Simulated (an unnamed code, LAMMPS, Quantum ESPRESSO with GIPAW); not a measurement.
# Melt-quench, DFT and GIPAW on a model phosphosilicate glass, part 2 of 3

LAMMPS, the unnamed code and Quantum ESPRESSO with GIPAW; PBE.

So far: Making the glass; Relaxing the model.

### 2. Relaxing the model (continued)

Level of this step: DFT, PBE, plane waves, PAW, scalar-relativistic, relaxation; PAW set soft_1 (unnamed code).

The steps of the relaxation (22 of 31):

```
step  energy less that of the first step (eV)  largest force component (eV/Å)  pressure (GPa)  volume (Å³)
   1                                   0.0000                          2.4324            5.66       346.56
   2                                  -1.4757                          1.6463            4.28       342.71
   4                                  -2.3778                          0.6594            0.26       352.86
   5                                  -2.5171                          0.4804           -0.43       353.87
   7                                  -2.7650                          0.4761           -0.23       352.05
   8                                  -2.8049                          0.4752           -0.14       353.53
  10                                  -2.8383                          0.4202            0.31       355.50
  11                                  -2.8396                          0.2384           -0.09       358.71
  12                                  -2.8545                          0.1984            0.01       357.74
  14                                  -2.8628                          0.0781           -0.01       359.15
  15                                  -2.8637                          0.1178           -0.08       360.06
  17                                  -2.8652                          0.1969           -0.32       364.04
  18                                  -2.8750                          0.1026            0.06       364.01
  20                                  -2.8811                          0.0918            0.10       364.52
  21                                  -2.8796                          0.0820           -0.11       365.77
  22                                  -2.8827                          0.0488           -0.03       365.11
  24                                  -2.8845                          0.0319            0.02       364.76
 25*                                  -3.0442                          0.0306            0.67       364.76
  27                                  -3.0658                          0.1207           -0.19       371.40
  28                                  -3.0689                          0.0722           -0.05       371.53
  30                                  -3.0705                          0.0366           -0.03       372.25
 31*                                  -3.0884                          0.0363            0.00       372.25
```

Relaxation steps marked * repeat the geometry before them on a plane-wave basis chosen anew for their cell, so energy and pressure can jump there. Other such steps can lie between the rows shown. Relaxation steps 13, 19, 23 were tried and not accepted.

```
     cell as run  before  after   change
           a (Å)   7.024  7.404   +5.4 %
           b (Å)   7.024  7.142   +1.7 %
           c (Å)   7.024  7.171   +2.1 %
           α (°)   90.00  93.25   +3.6 %
           β (°)   90.00  80.44  -10.6 %
           γ (°)   90.00  86.28   -4.1 %
volume (Å³/atom)   13.33  14.32   +7.4 %
```

The atoms that moved most (Å, as changes of fractional coordinates times the final cell):

```
atom      dx      dy      dz  length
 O22  -0.849  -0.264  -0.272   0.930
Na11   0.775   0.237  -0.319   0.871
 O20  -0.559   0.204  -0.610   0.852
 O13  -0.670   0.267  -0.430   0.840
 O17  -0.585  -0.439   0.263   0.777
 O15   0.604  -0.238   0.330   0.728
 Ca7   0.519   0.394   0.223   0.689
  P2  -0.583   0.048  -0.347   0.680
```

Final coordinates:

```cif
data_structure
_symmetry_space_group_name_H-M 'P 1'
_symmetry_Int_Tables_number 1
_cell_length_a 7.4036
_cell_length_b 7.1419
_cell_length_c 7.1711
_cell_angle_alpha 93.245
_cell_angle_beta 80.440
_cell_angle_gamma 86.283
_cell_volume 372.25
loop_
_atom_site_label
_atom_site_type_symbol
_atom_site_fract_x
_atom_site_fract_y
_atom_site_fract_z
_atom_site_occupancy
P1 P 0.77624 0.11589 0.45977 1
P2 P 0.12307 0.91596 0.86479 1
Si3 Si 0.13572 0.20748 0.57092 1
Si4 Si 0.32778 0.45693 0.29380 1
Si5 Si 0.89456 0.57107 0.79211 1
Ca6 Ca 0.79137 0.60589 0.33085 1
Ca7 Ca 0.69470 0.23296 0.01400 1
Na8 Na 0.49401 0.42906 0.65601 1
Na9 Na 0.24136 0.84010 0.27825 1
Na10 Na 0.52330 0.85916 0.66420 1
Na11 Na 0.11138 0.33595 0.03865 1
O12 O 0.41015 0.35383 0.08406 1
O13 O 0.97588 0.04864 0.98651 1
O14 O 0.04145 0.37858 0.71850 1
O15 O 0.72843 0.92758 0.37915 1
O16 O 0.82724 0.52352 0.00858 1
O17 O 0.74137 0.60684 0.66384 1
O18 O 0.11575 0.54143 0.30064 1
O19 O 0.68944 0.15481 0.67153 1
O20 O 0.03635 0.74807 0.76828 1
O21 O 0.73778 0.27798 0.33652 1
O22 O 0.28602 0.84688 0.95076 1
O23 O 0.21525 0.03099 0.68675 1
O24 O 0.31801 0.26780 0.44017 1
O25 O 0.00043 0.10112 0.44576 1
O26 O 0.45267 0.60591 0.38434 1
```

### 3. Field gradients

Quadrupolar couplings follow from the ground-state density, with its shape near the nuclei restored by PAW, so they come from a single point.

This step: DFT, PBE, plane waves, PAW, scalar-relativistic, field gradients; PAW set soft_1, on the relaxed atoms.

The input, input.yaml:

```yaml
crystal:
  lattice:
    - [7.37421595, 0.24527937, 0.61102654]
    - [0.24527937, 7.13451536, -0.21358098]
    - [0.61102654, -0.21358098, 7.141779]
  atoms:
    - { symbol: P, position: [0.77624126, 0.11589415, 0.45977027] }
    - { symbol: P, position: [0.12306587, 0.91595647, 0.8647893] }
[... 18 atom lines left out ...]
    - { symbol: O, position: [0.73777867, 0.27797565, 0.33651725] }
    - { symbol: O, position: [0.28601522, 0.84687784, 0.95075955] }
    - { symbol: O, position: [0.21525016, 0.03098875, 0.68674797] }
    - { symbol: O, position: [0.31801166, 0.26779747, 0.44017189] }
    - { symbol: O, position: [1.0004279, 0.10112284, 0.44575946] }
    - { symbol: O, position: [0.45267418, 0.60591059, 0.38433525] }
  symmetry: { detect: false }
kpoints:
  mp_grid: { grid: [2, 2, 2] }
scf:
  occupations: { method: fixed }
hamiltonian:
  xc: pbe
  pseudopotentials: { kind: paw, frozen_core: stored, paw: { folder: soft_1 } }
output:
  forces: true
  stress: true
  efg: { quadrupole_moments_barn: { Ca: -0.0408, Na: 0.104, O: -0.02558 } }
  write_density: true
  write_potential: true
  elf: true
  volumetric_format: npy
```

On the command line:

```console
dft run input.yaml --threads 4 --pin off --max-ram 14336MiB --backend cpu --events-out ev --progress --plain --runs-dir out
```

Numbers of over 12 decimals in the logs are rounded to 6 here.

The log of the run:

```text
[... set-up, SCF cycles and energies left out ...]
--- PAW observables at the nuclei: V_zz in 10²¹ V/m², potentials from the cell's mean, atoms counted from 1 ---
  atom   1  P  V_zz =    +5.789943   η = 0.2234   by run symmetry: not_imposed
            electrostatic potential = -1487.432676 V   contact ρ = none
  atom   2  P  V_zz =    -6.222441   η = 0.6051   by run symmetry: not_imposed
            electrostatic potential = -1486.950545 V   contact ρ = none
  atom   3  Si V_zz =    +2.546608   η = 0.6509   by run symmetry: not_imposed
            electrostatic potential = -1353.779474 V   contact ρ = none
  atom   4  Si V_zz =    +4.764753   η = 0.2937   by run symmetry: not_imposed
            electrostatic potential = -1355.997076 V   contact ρ = none
  atom   5  Si V_zz =    -5.401595   η = 0.5076   by run symmetry: not_imposed
            electrostatic potential = -1354.699124 V   contact ρ = none
  atom   6  Ca V_zz =    -1.962916   η = 0.4853   by run symmetry: not_imposed   C_q = +1.9365 MHz
            electrostatic potential = -2212.652129 V   contact ρ = none
  atom   7  Ca V_zz =    -5.485388   η = 0.6394   by run symmetry: not_imposed   C_q = +5.4116 MHz
            electrostatic potential = -2211.838951 V   contact ρ = none
  atom   8  Na V_zz =    +1.234525   η = 0.4103   by run symmetry: not_imposed   C_q = +3.1045 MHz
            electrostatic potential = -977.012593 V   contact ρ = none
  atom   9  Na V_zz =    -0.874130   η = 0.3548   by run symmetry: not_imposed   C_q = -2.1982 MHz
            electrostatic potential = -976.950255 V   contact ρ = none
  atom  10  Na V_zz =    +1.038949   η = 0.7149   by run symmetry: not_imposed   C_q = +2.6127 MHz
            electrostatic potential = -977.023049 V   contact ρ = none
  atom  11  Na V_zz =    +1.554615   η = 0.9738   by run symmetry: not_imposed   C_q = +3.9094 MHz
            electrostatic potential = -977.402683 V   contact ρ = none
  atom  12  O  V_zz =    +5.531824   η = 0.0253   by run symmetry: not_imposed   C_q = -3.4216 MHz
            electrostatic potential = -620.540249 V   contact ρ = none
  atom  13  O  V_zz =    +8.868214   η = 0.0650   by run symmetry: not_imposed   C_q = -5.4852 MHz
            electrostatic potential = -619.132017 V   contact ρ = none
  atom  14  O  V_zz =    +9.729628   η = 0.3054   by run symmetry: not_imposed   C_q = -6.0180 MHz
            electrostatic potential = -618.261471 V   contact ρ = none
  atom  15  O  V_zz =    +8.779853   η = 0.1402   by run symmetry: not_imposed   C_q = -5.4305 MHz
            electrostatic potential = -619.575728 V   contact ρ = none
  atom  16  O  V_zz =    +5.276909   η = 0.4783   by run symmetry: not_imposed   C_q = -3.2639 MHz
            electrostatic potential = -619.889209 V   contact ρ = none
  atom  17  O  V_zz =    +5.308991   η = 0.2232   by run symmetry: not_imposed   C_q = -3.2837 MHz
            electrostatic potential = -620.075385 V   contact ρ = none
  atom  18  O  V_zz =    +5.296365   η = 0.4565   by run symmetry: not_imposed   C_q = -3.2759 MHz
            electrostatic potential = -620.651229 V   contact ρ = none
  atom  19  O  V_zz =    +9.616590   η = 0.0862   by run symmetry: not_imposed   C_q = -5.9481 MHz
            electrostatic potential = -619.209708 V   contact ρ = none
  atom  20  O  V_zz =   +13.079144   η = 0.2419   by run symmetry: not_imposed   C_q = -8.0897 MHz
            electrostatic potential = -618.057273 V   contact ρ = none
  atom  21  O  V_zz =    +9.208420   η = 0.1392   by run symmetry: not_imposed   C_q = -5.6956 MHz
            electrostatic potential = -619.396017 V   contact ρ = none
  atom  22  O  V_zz =    +8.435287   η = 0.2274   by run symmetry: not_imposed   C_q = -5.2174 MHz
            electrostatic potential = -619.408972 V   contact ρ = none
  atom  23  O  V_zz =   +11.354064   η = 0.3766   by run symmetry: not_imposed   C_q = -7.0227 MHz
            electrostatic potential = -617.712351 V   contact ρ = none
  atom  24  O  V_zz =    +7.547594   η = 0.3286   by run symmetry: not_imposed   C_q = -4.6684 MHz
            electrostatic potential = -618.796086 V   contact ρ = none
  atom  25  O  V_zz =   +11.147518   η = 0.5748   by run symmetry: not_imposed   C_q = -6.8950 MHz
            electrostatic potential = -617.906652 V   contact ρ = none
  atom  26  O  V_zz =    +5.249280   η = 0.1750   by run symmetry: not_imposed   C_q = -3.2468 MHz
            electrostatic potential = -620.572255 V   contact ρ = none
--- Band table (eV; the first three rows and the last of 8) ---
[...]
```

Run time: 10 s. Hardware: 4 threads of Arm Neoverse V1, shared host; peak memory 1.2 GiB.

The largest coupling is 8.1 MHz, on O20 (bridging P-O-Si).

Electrostatic potential energy in the bc plane at fractional x = 0.111, with atoms of P and Si and Na and O within 0.2 Å of it. With pseudopotentials it is smooth inside the atoms' cores, unlike the true potential.

Ten even steps from '_' (-45 eV) to '@' (10 eV), each cell a mean:
```
**%%@@@@%%**----##%%@@@@@@@@@@@@##++----
==##@@@@@@%%%%%%%%@@@@@@@@@@@@%%++..____
--##@@@@@@@@@@@@@@@@@@@@@@@@@@%%==______
++%%@@@@@@@@@@@@@@@@@@@@@@@@##++==..____
##%%%%@@@@@@%%**##@@@@@@@@%%++==++++==++
####%%######++--==%%@@@@@@@@****%%%%%%%%
%%%%##==--==++==**@@@@@@@@@@@@@@@@@@@@@@
@@%%==::==::==##%%@@@@@@@@@@@@@@@@@@@@@@
@@##==--++::==%%@@@@@@@@@@@@@@@@@@@@@@@@
@@%%++::::::**%%@@@@@@@@@@@@@@@@@@@@@@@@
@@%%##**++**%%@@@@@@@@@@@@@@@@@@@@@@@@@@
@@%%%%%%%%%%@@@@@@@@%%%%@@@@@@@@@@@@@@@@
@@@@@@@@@@@@@@@@@@%%==--**@@@@@@@@%%@@@@
@@@@@@@@@@@@@@@@@@++....==@@@@@@%%%%%%@@
@@@@@@@@@@@@@@@@@@**::::++@@@@@@%%%%%%@@
@@@@@@@@@@@@@@@@@@@@####@@@@@@@@@@@@@@@@
@@@@@@@@@@%%%%%%%%@@@@@@@@@@@@@@@@@@@@@@
@@@@@@@@%%**--::**@@@@@@@@@@@@@@@@@@@@@@
@@@@@@@@%%--____--%%@@@@@@@@@@@@@@@@@@@@
%%@@@@@@%%::____--%%@@@@@@@@@@@@@@%%%%%%
```
Columns run along b (7.1 Å; values clipped at the 3rd and 97th percentile), rows up along c (7.2 Å). Atoms in or near the plane, at fractional coordinates: P at (0.92, 0.86), Si at (0.21, 0.57), Na at (0.34, 0.04), O at (0.54, 0.30).

Valence density in the bc plane at fractional x = 0.111, with atoms of P and Si and Na and O within 0.2 Å of it. It is the smooth field of the valence electrons, not physical close to the nuclei.

Ten steps, logarithmic in the rise over the least value, from '0' (0 e/Å³) to '9' (15 e/Å³), each cell a mean:
```
33211366300000012333
33100111000000123323
32100011100001233312
32110123210013454323
43211245431113565333
44322356531113553223
33322355531012332112
22221234310000110001
12221122100000000000
12332111000000000000
23332110011110000000
23332100123431000001
12221001246753100000
01100001358863101100
00000001257753100100
00000000235431000000
00000012112210000000
00000377410000000000
11001699710000000111
22111699610000001222
```
Columns run along b (7.1 Å), rows up along c (7.2 Å). Atoms in or near the plane, at fractional coordinates: P at (0.92, 0.86), Si at (0.21, 0.57), Na at (0.34, 0.04), O at (0.54, 0.30).

### 4. Ground state in pw.x

The magnetic response is built on the occupied wave functions of its own program, converged tightly since errors pass straight into the currents.

A patched development version of Quantum ESPRESSO. The PAW files were made with ld1.x from the pslibrary 1.0.0 recipes, with GIPAW reconstruction switched on.

The input, run_scf.py:

```
from ase import Atoms
from ase.calculators.espresso import Espresso, EspressoProfile

atoms = Atoms(
    ['P', 'P', 'Si', 'Si', 'Si', 'Ca', 'Ca', 'Na', 'Na', 'Na', 'Na', 'O', 'O', 'O', 'O', 'O', 'O', 'O', 'O', 'O', 'O', 'O', 'O', 'O', 'O', 'O'],
    cell=[
        [7.37421595, 0.24527937, 0.61102654],
        [0.24527937, 7.13451536, -0.21358098],
        [0.61102654, -0.21358098, 7.14177900],
    ],
    scaled_positions=[
        [0.77624126, 0.11589415, 0.45977027],
        [0.12306587, 0.91595647, 0.86478930],
        [0.13572432, 0.20747542, 0.57092293],
        [0.32778477, 0.45692589, 0.29380333],
        [0.89455879, 0.57106720, 0.79210899],
        [0.79136662, 0.60588540, 0.33085258],
        [0.69469879, 0.23296131, 1.01400015],
        [0.49401044, 0.42905799, 0.65601346],
        [0.24136058, 0.84010183, 0.27824650],
        [0.52330412, 0.85915991, 0.66420095],
        [0.11138354, 0.33594716, 0.03864815],
        [0.41014635, 0.35382846, 0.08405705],
        [-0.02412193, 0.04863875, -0.01348760],
        [0.04144707, 0.37857651, 0.71849531],
        [0.72842824, 0.92757854, 0.37914930],
        [0.82724271, 0.52352265, 1.00858270],
        [0.74137063, 0.60683636, 0.66384304],
        [0.11574718, 0.54142882, 0.30063894],
        [0.68944268, 0.15480632, 0.67153070],
        [0.03634916, 0.74807275, 0.76828059],
        [0.73777867, 0.27797565, 0.33651725],
        [0.28601522, 0.84687784, 0.95075955],
        [0.21525016, 0.03098875, 0.68674797],
        [0.31801166, 0.26779747, 0.44017189],
        [1.00042790, 0.10112284, 0.44575946],
        [0.45267418, 0.60591059, 0.38433525],
    ],
    pbc=True,
)
atoms.calc = Espresso(
    profile=EspressoProfile(command='mpirun -np 4 pw.x -nk 2', pseudo_dir='./'),
    pseudopotentials={
        'P': 'P.pbe-n-kjpaw_psl.1.0.0-gipaw.UPF',
        'Si': 'Si.pbe-n-kjpaw_psl.1.0.0-gipaw.UPF',
        'Ca': 'Ca.pbe-spn-kjpaw_psl.1.0.0-gipaw.UPF',
        'Na': 'Na.pbe-spn-kjpaw_psl.1.0.0-gipaw.UPF',
        'O': 'O.pbe-n-kjpaw_psl.1.0.0-gipaw.UPF',
    },
    input_data={
        'control': {'calculation': 'scf', 'prefix': 'x', 'outdir': './tmp/'},
        'system': {'ecutwfc': 70, 'ecutrho': 420, 'nbnd': 84, 'nosym': True},
        'electrons': {'conv_thr': 1.0e-09, 'mixing_beta': 0.7, 'electron_maxstep': 100},
    },
    kpts=(2, 2, 2),
    koffset=(1, 1, 1),
)
print('energy', atoms.get_potential_energy(), 'eV')
```

On the command line:

```console
python run_scf.py
```

The log of the run:

```text
Warning: card &CELL ignored
Warning: card &FCP ignored
Warning: card &RISM ignored

     bravais-lattice index     =            0
     lattice parameter (alat)  =      13.9907  a.u.
     unit-cell volume          =    2512.0380 (a.u.)^3
     number of atoms/cell      =           26
     number of atomic types    =            5
     number of electrons       =       168.00
     number of Kohn-Sham states=           84
     kinetic-energy cutoff     =      70.0000  Ry
     charge density cutoff     =     420.0000  Ry
     scf convergence threshold =      1.0E-09
     mixing beta               =       0.7000
     number of iterations used =            8  plain     mixing
     Exchange-correlation= SLA-PW-PBX-PBC
                           (   1   4   3   4   0   0   0)
[...]
P                 5.00    30.97376     P ( 1.00)
     Si                4.00    28.08500     Si( 1.00)
     Ca               10.00    40.07800     Ca( 1.00)
     Na                9.00    22.98977     Na( 1.00)
     O                 6.00    15.99900     O ( 1.00)

     No symmetry found
[...]
number of k points=     4
[...]
Dense  grid:   365063 G-vectors     FFT dimensions: (  96,  90,  90)

     Smooth grid:   198677 G-vectors     FFT dimensions: (  75,  72,  75)

     Check: negative core charge=   -0.000001

     Initial potential from superposition of free atoms

     starting charge     167.9631, renormalised to     168.0000
     Starting wfcs are  116 randomized atomic wfcs

     Self-consistent Calculation

     iteration #  1     ecut=    70.00 Ry     beta= 0.70
     Davidson diagonalization with overlap
     ethr =  1.00E-02,  avg # of iterations =  2.0

     total energy              =   -1577.50295339 Ry
     estimated scf accuracy    <       8.33962624 Ry

     iteration #  2     ecut=    70.00 Ry     beta= 0.70
     Davidson diagonalization with overlap
     ethr =  4.96E-03,  avg # of iterations =  6.5

     total energy              =   -1581.51034118 Ry
     estimated scf accuracy    <       7.43779839 Ry

     iteration #  3     ecut=    70.00 Ry     beta= 0.70
     Davidson diagonalization with overlap
     ethr =  4.43E-03,  avg # of iterations =  2.0

     total energy              =   -1580.82235737 Ry
     estimated scf accuracy    <       2.03433322 Ry

     iteration #  4     ecut=    70.00 Ry     beta= 0.70
     Davidson diagonalization with overlap
     ethr =  1.21E-03,  avg # of iterations =  6.0

     total energy              =   -1583.14368488 Ry
     estimated scf accuracy    <       1.79930350 Ry

     iteration #  5     ecut=    70.00 Ry     beta= 0.70
     Davidson diagonalization with overlap
     ethr =  1.07E-03,  avg # of iterations =  1.0

     total energy              =   -1582.38496169 Ry
     estimated scf accuracy    <       1.30271522 Ry

     iteration #  6     ecut=    70.00 Ry     beta= 0.70
     Davidson diagonalization with overlap
     ethr =  7.75E-04,  avg # of iterations =  5.0

     total energy              =   -1582.80123072 Ry
     estimated scf accuracy    <       0.14733279 Ry

[...]
total energy              =   -1582.88340289 Ry
[...]
iteration # 36     ecut=    70.00 Ry     beta= 0.70
     Davidson diagonalization with overlap
     ethr =  1.99E-12,  avg # of iterations =  7.0

     total energy              =   -1582.88340289 Ry
     estimated scf accuracy    <          2.0E-09 Ry

     iteration # 37     ecut=    70.00 Ry     beta= 0.70
     Davidson diagonalization with overlap
     ethr =  1.17E-12,  avg # of iterations =  2.0

     total energy              =   -1582.88340289 Ry
     estimated scf accuracy    <          1.5E-09 Ry

     iteration # 38     ecut=    70.00 Ry     beta= 0.70
     Davidson diagonalization with overlap
     ethr =  8.84E-13,  avg # of iterations =  5.0

     End of self-consistent calculation
     [one-electron energies left out]

!    total energy              =   -1582.88340289 Ry
     total all-electron energy =     -9389.966949 Ry
     estimated scf accuracy    <          4.6E-10 Ry

     The total energy is the sum of the following terms:
     one-electron contribution =    -643.76353450 Ry
     hartree contribution      =     407.68013444 Ry
     xc contribution           =    -225.08970513 Ry
     ewald contribution        =    -606.75810448 Ry
     one-center paw contrib.   =    -514.95219323 Ry

     convergence has been achieved in  38 iterations
[...]
JOB DONE.
```

[end of part 2 of 3]

[Banner, clock, file and message-heading lines were taken out of the pw.x and gipaw.x logs.]

[Logs are printed without paths, hosts, clocks, repeated set-up lines and the standing remarks that a program may print on its own settings, such as how far it seeks lower states.]

[Hosts, paths, dates, database ids (printed as entryN), source tags and the programs' standing remarks are cut or masked in the printed files.]

[Where a shifted k mesh is named, it is that of the shielding runs; field gradients and relaxations by the unnamed code can have run on the unshifted mesh.]

[This study's Quantum ESPRESSO runs used a patched development version (8.0dev).]
